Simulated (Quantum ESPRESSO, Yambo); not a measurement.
# Quasiparticle gap of NiSeS (1T monolayer (Janus)) in Yambo, part 2 of 3

Aim: the G0W0 gap of NiSeS (1T monolayer (Janus)) on PBE with spin-orbit coupling, step by step.

Quantum ESPRESSO 7.5 and Yambo 5.3.0; PBE and many-body steps on it, plane waves. Known limits of the many-body steps: not at the basis limit; d states lean on the start.

So far. Step 2 (Ground state): The gap is indirect, with the least direct gap 0.56 eV higher. Step 3 (Bands along the symmetry lines): The gap is 0.249 eV, as in the run before at this level.

**4. Empty states on the mesh, 6×6×1 mesh, 214 bands**

Level of this step: DFT, PBE with spin-orbit coupling, plane waves, norm-conserving pseudopotentials (Quantum ESPRESSO).

The sums over transitions need many empty states on a uniform mesh; this step solves for them.

File pw.in:

```
&control
  calculation = 'nscf'
  prefix = 'x'
  outdir = 'o'
  pseudo_dir = 'pseudo'
/
&system
  ibrav = 0
  nat = 3
  ntyp = 3
  ecutwfc = 104.0
  nbnd = 214
  force_symmorphic = .true.
  noncolin = .true.
  lspinorb = .true.
/
&electrons
  conv_thr = 1e-9
  electron_maxstep = 80
  diago_full_acc = .true.
  diago_thr_init = 5e-6
/
ATOMIC_SPECIES
  Ni 58.693 Ni.upf
  S 32.06 S.upf
  Se 78.971 Se.upf
CELL_PARAMETERS angstrom
  3.4439091558 0.0000000001 0.0000000000
  -1.7219545779 2.9825128172 0.0000000000
  0.0000000000 0.0000000000 15.0000000000
ATOMIC_POSITIONS crystal
  Ni 0.0000000000 0.0000000000 0.5035395504
  S 0.3333333333 0.6666666667 0.5784614104
  Se 0.6666666667 0.3333333333 0.4179990392
K_POINTS automatic
  6 6 1 0 0 0
```

Command:

```bash
> OMP_NUM_THREADS=1 mpirun -n 4 pw.x -nk 4 -in pw.in > pw.out
```

The program printed:

```text
[banner, memory and clock lines left out]
Program PWSCF v.7.5 starts

     Atomic positions and unit cell read from directory:
     o/x.save/

     Message from routine setup:
     using ibrav=0 with symmetry is DISCOURAGED, use correct ibrav instead

     G-vector sticks info

     bravais-lattice index     =            0
     lattice parameter (alat)  =       6.5080  a.u.
     unit-cell volume          =    1039.7331 (a.u.)^3
     number of atoms/cell      =            3
     number of atomic types    =            3
     number of electrons       =        48.00
     number of Kohn-Sham states=          214
     kinetic-energy cutoff     =     104.0000  Ry
     charge density cutoff     =     416.0000  Ry
     Exchange-correlation= PBE
                           (   1   4   3   4   0   0   0)
     Non magnetic calculation with spin-orbit

     celldm(1)=   6.508045  celldm(2)=   0.000000  celldm(3)=   0.000000
     celldm(4)=   0.000000  celldm(5)=   0.000000  celldm(6)=   0.000000

     crystal axes: (cart. coord. in units of alat)
               a(1) = (   1.000000   0.000000   0.000000 )
               a(2) = (  -0.500000   0.866025   0.000000 )
               a(3) = (   0.000000   0.000000   4.355516 )

     reciprocal axes: (cart. coord. in units 2 pi/alat)
               b(1) = (  1.000000  0.577350 -0.000000 )
               b(2) = ( -0.000000  1.154701  0.000000 )
               b(3) = (  0.000000 -0.000000  0.229594 )
     Pseudo is Norm-conserving + core correction, Zval = 18.0
     Generated using ONCVPSP code by D. R. Hamann
     Using radial grid of 1372 points, 10 beta functions with:
     Pseudo is Norm-conserving + core correction, Zval =  6.0
     Generated using ONCVPSP code by D. R. Hamann
     Using radial grid of 1146 points, 10 beta functions with:
     Pseudo is Norm-conserving + core correction, Zval = 24.0
     Generated using ONCVPSP code by D. R. Hamann
     Using radial grid of 1214 points, 10 beta functions with:
     Ni               18.00    58.69300     Ni( 1.00)
     S                 6.00    32.06000     S ( 1.00)
     Se               24.00    78.97100     Se( 1.00)

      6 Sym. Ops. (no inversion) found

   Cartesian axes

     site n.     atom                  positions (alat units)
         1        Ni     tau(   1) = (   0.0000000   0.0000000   2.1931744  )
         2        S      tau(   2) = (  -0.0000000   0.5773503   2.5194977  )
         3        Se     tau(   3) = (   0.5000000   0.2886751   1.8206013  )

     number of k points=     7
                       cart. coord. in units 2pi/alat
        k(    1) = (   0.0000000   0.0000000   0.0000000), wk =   0.0277778
        k(    2) = (  -0.0000000   0.1924501   0.0000000), wk =   0.1666667
        k(    3) = (  -0.0000000   0.3849002   0.0000000), wk =   0.1666667
        k(    4) = (   0.0000000  -0.5773503   0.0000000), wk =   0.0833333
        k(    5) = (   0.1666667   0.2886751   0.0000000), wk =   0.1666667
        k(    6) = (   0.1666667   0.4811252   0.0000000), wk =   0.3333333
        k(    7) = (   0.3333333   0.5773503   0.0000000), wk =   0.0555556

     Dense  grid:   148937 G-vectors     FFT dimensions: (  45,  45, 192)

     The potential is recalculated from file :
     o/x.save/charge-density

     Starting wfcs are   54 randomized atomic wfcs +  160 random wfcs

     Band Structure Calculation

     End of band structure calculation

          k = 0.0000 0.0000 0.0000 ( 18609 PWs)   bands (ev):

  -208.1292-208.1292-151.6009-151.6009-145.7363-145.7363-145.7219-145.7219
  -103.8502-103.8502 -65.7037 -65.7037 -63.5220 -63.5220 -63.4848 -63.4848
   -48.3793 -48.3793 -48.3596 -48.3596 -47.4897 -47.4897 -47.4727 -47.4727
   -47.4641 -47.4641 -14.6836 -14.6836 -12.4689 -12.4689  -4.8723  -4.8723
    -4.1242  -4.1242  -4.1098  -4.1098  -2.2918  -2.2918  -2.2628  -2.2628
[...]
[... 15 further rows ...]
[...]
37.3094  37.3094  37.7849  37.7849  37.7928  37.7928

          k =-0.0000 0.1925 0.0000 ( 18696 PWs)   bands (ev):

  -208.1292-208.1292-151.6009-151.6009-145.7363-145.7363-145.7219-145.7219
  -103.8502-103.8502 -65.7040 -65.7040 -63.5226 -63.5226 -63.4849 -63.4849
[...]
[... 15 further rows ...]
[...]
37.2350  37.2402  37.5762  37.5776  37.7136  37.7159

          k =-0.0000 0.3849 0.0000 ( 18622 PWs)   bands (ev):

  -208.1292-208.1292-151.6009-151.6009-145.7363-145.7363-145.7219-145.7219
  -103.8501-103.8501 -65.7046 -65.7046 -63.5237 -63.5237 -63.4851 -63.4851
[...]
12.0951  12.0988  12.4118  12.4175  12.7948  12.7999  12.9891  13.0112
     [... 15 further rows ...]
    36.1903  36.1930  36.6897  36.6898  36.8696  36.8698  36.9658  36.9776
    37.4978  37.5067  38.0789  38.0930  38.4574  38.4594

          k = 0.0000-0.5774 0.0000 ( 18600 PWs)   bands (ev):

     [... further k-points ...]

     highest occupied, lowest unoccupied level (ev):     0.2135    0.5314

     XML data file, pseudopotentials, collected wavefunctions
```

Run time: 4 min. Hardware: 4 MPI ranks of Arm Neoverse V1, shared host; peak memory 3.1 GiB; 16 min of CPU time.

This step gave:

| Item | Value |
| --- | --- |
| gap | 0.3178 eV |
| k of the valence top | 0, 0, 0 |
| k of the conduction bottom | 0.3333, 0.3333, 0 |
| least direct gap | 0.8631 eV |
| k points computed | 7 |
| lowest point of the top converged band, above the valence top | 37.50 eV |

On this mesh the gap is 0.318 eV. The earlier step found 0.249 eV, so this mesh misses an edge.

**5. Conversion and set-up**

This step: Yambo 5.3.0; conversion and set-up on PBE with spin-orbit coupling, plane waves, norm-conserving pseudopotentials.

The states are converted to the many-body program's format and the q mesh is built.

Command:

```bash
> (cd o/x.save; p2y > p2y.log; mv SAVE ../..); yambo > setup.log
```

The program printed:

```text
 Yambo, version 5.3.0

 [02] CORE Variables Setup
 =========================

  [02.01] Unit cells
  ==================

  Cell kind             :  HCP
  Atoms in the cell     :  Ni  S  Se
  number of Ni atoms    :  1
  number of S  atoms    :  1
  number of Se atoms    :  1

  List of atomic masses
  Mass of Ni    :  58.69300
  Mass of S     :  32.06000
  Mass of Se    :  78.97100

  List of atomic coordinates    : [cc]
  Ni1       :   0.00000   0.00000  14.27328  order 1
  S1       : -0.32540E-09   3.7574       16.397      order 2
  Se1       :   3.25402   1.87871  11.84856  order 3

  Alat factors          :   6.50805   5.63613  28.34589 [a.u.]
  Direct lattice volume :   1039.73    [a.u.]
  Direct lattice vectors:  A[ 1 ]  A[ 2 ]  A[ 3 ]
   A[ 1 ]:   1.0000      0.33529E-10   0.0000      [iru]
    6.5080      0.18897E-09   0.0000      [cc]
   A[ 2 ]: -0.500000  1.000000  0.000000  [iru]
  -3.254023  5.636132  0.000000  [cc]
   A[ 3 ]:  0.000000  0.000000  1.000000  [iru]
    0.00000   0.00000  28.34589  [cc]

  Recip. lattice volume :  0.238571 [a.u.]
  Recip. lattice vectors:  B[ 1 ]  B[ 2 ]  B[ 3 ]
   B[ 1 ]:  1.000000  0.500000  0.000000  [iku]
   0.965449  0.557402 -0.000000  [cc]
   B[ 2 ]: -0.33529E-10   1.0000       0.0000      [iku]
  -0.32370E-10   1.1148       0.0000      [cc]
   B[ 3 ]:  0.000000  0.000000  1.000000  [iku]
   0.000000 -0.000000  0.221661  [cc]

  [02.02] Symmetries
  ==================

  Inversion symmetry    : yes
  Spatial inversion     : no
  Inversion index       :   7
  K-space Time-reversal : yes
  Magnetic symmetries   : no
  Time-reversal derived K-space symmetries:   7  12
  Group table correct   : yes
  Symmetries units      :  [cc]

   [S  1]:   1.0000     -0.18814E-26   0.0000      0.21962E-16   1.0000       0.0000       0.0000       0.0000       1.0000
   [S  2]: -0.500000  0.866025  0.000000 -0.866025 -0.500000  0.000000  0.000000  0.000000  1.000000
   [S  3]: -0.500000 -0.866025  0.000000  0.866025 -0.500000  0.000000  0.000000  0.000000  1.000000
   [S  4]:  -1.0000     -0.58074E-10   0.0000     -0.21962E-16   1.0000       0.0000       0.0000       0.0000       1.0000
   [S  5]:  0.500000  0.866025  0.000000  0.866025 -0.500000  0.000000  0.000000  0.000000  1.000000
   [S  6]:  0.500000 -0.866025  0.000000 -0.866025 -0.500000  0.000000  0.000000  0.000000  1.000000
   [S* 7]:  -1.0000      0.18814E-26  -0.0000     -0.21962E-16  -1.0000      -0.0000      -0.0000      -0.0000      -1.0000
   [S* 8]:  0.500000 -0.866025 -0.000000  0.866025  0.500000 -0.000000 -0.000000 -0.000000 -1.000000
   [S* 9]:  0.500000  0.866025 -0.000000 -0.866025  0.500000 -0.000000 -0.000000 -0.000000 -1.000000
   [S*10]:   1.0000      0.58074E-10  -0.0000      0.21962E-16  -1.0000      -0.0000      -0.0000      -0.0000      -1.0000
   [S*11]: -0.500000 -0.866025 -0.000000 -0.866025  0.500000 -0.000000 -0.000000 -0.000000 -1.000000
[...]
K/Q-points units:
  rlu = crystal or reduced units; cc = cartesian coordinates; iku = interal k-units

  K [1]          [rlu]:  0.000000  0.000000  0.000000
         WF components:  18609
  K [2]          [rlu]: -0.22305E-27  0.16667       0.0000
         WF components:  18696
  K [3]          [rlu]: -0.44611E-27  0.33333       0.0000
         WF components:  18622
  K [4]          [rlu]: -0.59011E-26 -0.50000       0.0000
         WF components:  18600
  K [5]          [rlu]:  0.166667  0.166667  0.000000
         WF components:  18615
  K [6]          [rlu]:  0.166667  0.333333  0.000000
         WF components:  18590
  K [7]          [rlu]:  0.333333  0.333333  0.000000
         WF components:  18642

  [02.05] Energies & Occupations
  ==============================

  [X] === General ===
  [X] Electronic Temperature                        :  0.000000  0.000000 [eV K]
  [X] Bosonic    Temperature                        :  0.000000  0.000000 [eV K]
  [X] Finite Temperature mode                       : no
  [X] El. density                                   :  0.31154E+24 [cm-3]
  [X] Fermi Level                                   :  0.213549 [eV]

  [X] === Gaps and Widths ===
  [X] Conduction Band Min                           :  0.317850 [eV]
  [X] Valence Band Max                              :  0.000000 [eV]
  [X] Filled Bands                                  :   48
  [X] Empty Bands                                   :   49  214
  [X] Direct Gap                                    :  0.863141 [eV]
  [X] Direct Gap localized at k                     :  2
  [X] Indirect Gap                                  :  0.317850 [eV]
  [X] Indirect Gap between kpts                     :   1   7
  [X] Last valence band width                       :  1.779040 [eV]
  [X] 1st conduction band width                     :  1.251145 [eV]

  E @ K [1]:  [eV]
  -208.3428 -208.3428 -151.8144 -151.8144 -145.9498 -145.9498 -145.9355 -145.9355
[...]
occ @ K [1]
[...]
E @ K [2]:  [eV]
[...]
occ @ K [2]
[...]
E @ K [3]:  [eV]
[...]
occ @ K [3]
[...]
E @ K [4]:  [eV]
[...]
occ @ K [4]
[...]
E @ K [5]:  [eV]
[...]
occ @ K [5]
[...]
E @ K [6]:  [eV]
[...]
occ @ K [6]
[...]
E @ K [7]:  [eV]
[...]
occ @ K [7]
[...]
0.000000  0.000000  0.000000  0.000000  0.000000  0.000000  0.000000  0.000000
   0.000000  0.000000  0.000000  0.000000  0.000000  0.000000  0.000000  0.000000

 [03] Transferred momenta grid and indexing
 ==========================================

 IBZ Q-points                                      :   7
 BZ  Q-points                                      :   36

 K/Q-points units:
 rlu = crystal or reduced units; cc = cartesian coordinates; iku = interal k-units

 Q [1]          [rlu]:  0.000000  0.000000  0.000000
 Q [2]          [rlu]:  0.42266E-17  0.16667       0.0000
 Q [3]          [rlu]:  0.84532E-17  0.33333       0.0000
 Q [4]          [rlu]: -0.12680E-16 -0.50000       0.0000
 Q [5]          [rlu]:  0.166667  0.166667  0.000000
 Q [6]          [rlu]:  0.166667  0.333333  0.000000
 Q [7]          [rlu]:  0.333333  0.333333  0.000000

  [03.01] X indexes
  =================

   [03.01.01] Sigma indexes
   ========================

 [06] Game Over & Game summary
```

Hardware: 1 MPI rank.

(Continued in part 3 of 3.)

[Paths, hosts, dates, memory and timing lines, banners, echoed tables and standing remarks are left out of the program output.]

[Logs are printed without paths, hosts, clocks, repeated set-up lines and the standing remarks that a program may print on its own settings, such as how far it seeks lower states.]

[Runs of the session that timed out or met a known fault of the program may be left out.]

[Hosts, paths, dates, database ids (printed as entryN), source tags and the programs' standing remarks are cut or masked in the printed files.]
